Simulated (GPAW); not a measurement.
Entries from a set of simulations; values are calculated unless marked as measured.

```cif
data_os
_symmetry_space_group_name_H-M 'P 1'
_symmetry_Int_Tables_number 1
_cell_length_a 2.7400
_cell_length_b 2.7400
_cell_length_c 26.9794
_cell_angle_alpha 90.000
_cell_angle_beta 90.000
_cell_angle_gamma 60.000
_cell_volume 175.41
loop_
_atom_site_label
_atom_site_type_symbol
_atom_site_fract_x
_atom_site_fract_y
_atom_site_fract_z
_atom_site_occupancy
Os1 Os 0.00000 0.00000 0.25946 1
Os2 Os 0.66667 0.66667 0.33964 1
Os3 Os 0.00000 0.00000 0.41982 1
Os4 Os 0.66667 0.66667 0.50075 1
Os5 Os 0.00000 0.00000 0.58176 1
Os6 Os 0.66667 0.66667 0.66224 1
Os7 Os 0.00000 0.00000 0.73998 1
_calc_subject 'STM contrast on a 7-layer slab of Os(0001)'
_calc_method 'GPAW, PAW setups; slab in vacuum (and 1 further level or step)'
_calc_program 'GPAW 26.7.0'
_calc_settings_of_one_run 'mode pw, cutoff 400 eV, PBE, k mesh (13, 13), fermi-dirac smearing, smearing width 0.1 eV, nbands 160, dipole on, probe 4.8 Å, height 3.5 Å, STM (-2, -1, 1.5) V'
_calc_cost '3 runs, 1.7 h in all on 1 thread of Intel Xeon at 2.50GHz (Skylake/Cascade Lake), shared host (the runs of this entry)'
_calc_notes 'The images are of Tersoff-Hamann type: an s-wave tip, no tip-sample forces, heights closer than in a microscope. The in-plane lattice was kept as typed, which isn’t the functional’s own and leaves some strain; spin-orbit coupling and temperature are left out.'
_calc_work_function_upper_and_lower_face '5.323 and 5.374 eV'
_calc_dipole_along_the_normal '0.00188 e Å'
_calc_corrugation_at_minus_2_v '0.00915 Å'
_calc_corrugation_at_minus_1_v '0.0177 Å'
_calc_corrugation_at_1p5_v '0.0962 Å'
```

[Logs are printed without paths, hosts, clocks, repeated set-up lines and the standing remarks that a program may print on its own settings, such as how far it seeks lower states.]

[Hosts, paths, dates, database ids (printed as entryN), source tags and the programs' standing remarks are cut or masked in the printed files.]
